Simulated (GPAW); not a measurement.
# Calculated records

## Screening of a field by 1T-BiSI monolayer

The cell holds 3 atoms: 1 I, 1 Bi and 1 S. Its edges and angles: a = 4.189 Å, b = 4.189 Å, c = 19.520 Å, α = 90.0°, β = 90.0°, γ = 120.0°. Vacuum lies along c.

* method: GPAW, PAW setups; slab in vacuum (and 2 further levels or steps)
* program: GPAW 26.7.0
* settings of one run: mode pw, cutoff 400 eV, PBE, k mesh (9, 9), fermi-dirac smearing, smearing width 0.05 eV, nbands 160, dipole on, probe 5.8 Å, vac 8 Å
* cost: 9 runs, 11 min in all on 1 thread of Intel Xeon Platinum 8488C (Sapphire Rapids), shared host (the runs of this entry)
* notes: The levels nearest the Fermi level on the mesh lie 1.93 eV apart, so the slab is gapped there: the smearing puts the Fermi level inside the gap, and from either face the ionisation energy is the work function plus 1.0 eV. Both are Kohn-Sham levels on the mesh, and semilocal gaps are too small, so the affinity tends to come out too large and the ionisation energy too small. The relaxation of atoms and cell ran in a fully periodic cell without the dipole layer, so the atoms of this polar layer felt a small spurious field. The layer’s cell and atoms come from the relaxation; spin-orbit coupling and temperature are left out.
* work function, upper and lower face (Fermi level placed in the gap by the smearing): 5.524 and 5.109 eV
* ionisation energy from the upper face (highest filled level on the mesh): 6.54 eV
* electron affinity from the upper face (lowest empty Kohn-Sham level on the mesh): 4.61 eV
* dipole along the normal: -0.0347 e Å
* induced dipole per field: 0.458 e Å per V/Å
* out-of-plane polarisability per area, α/(ε0 A): 5.45 Å

The field induces 0.458 e Å per V/Å, a polarisable thickness α/(ε0 A) of 5.45 Å beside 3.52 Å between the outermost nuclei. A perfect conductor would give the distance between its two image planes; a dielectric of thickness t gives t(1 - 1/ε). The two faces differ by 0.41 eV, the step that the slab's dipole makes (e p/(ε0 A) gives 0.41 eV), so the dipole layer is needed.

[Hosts, paths, dates, database ids (printed as entryN), source tags and the programs' standing remarks are cut or masked in the printed files.]
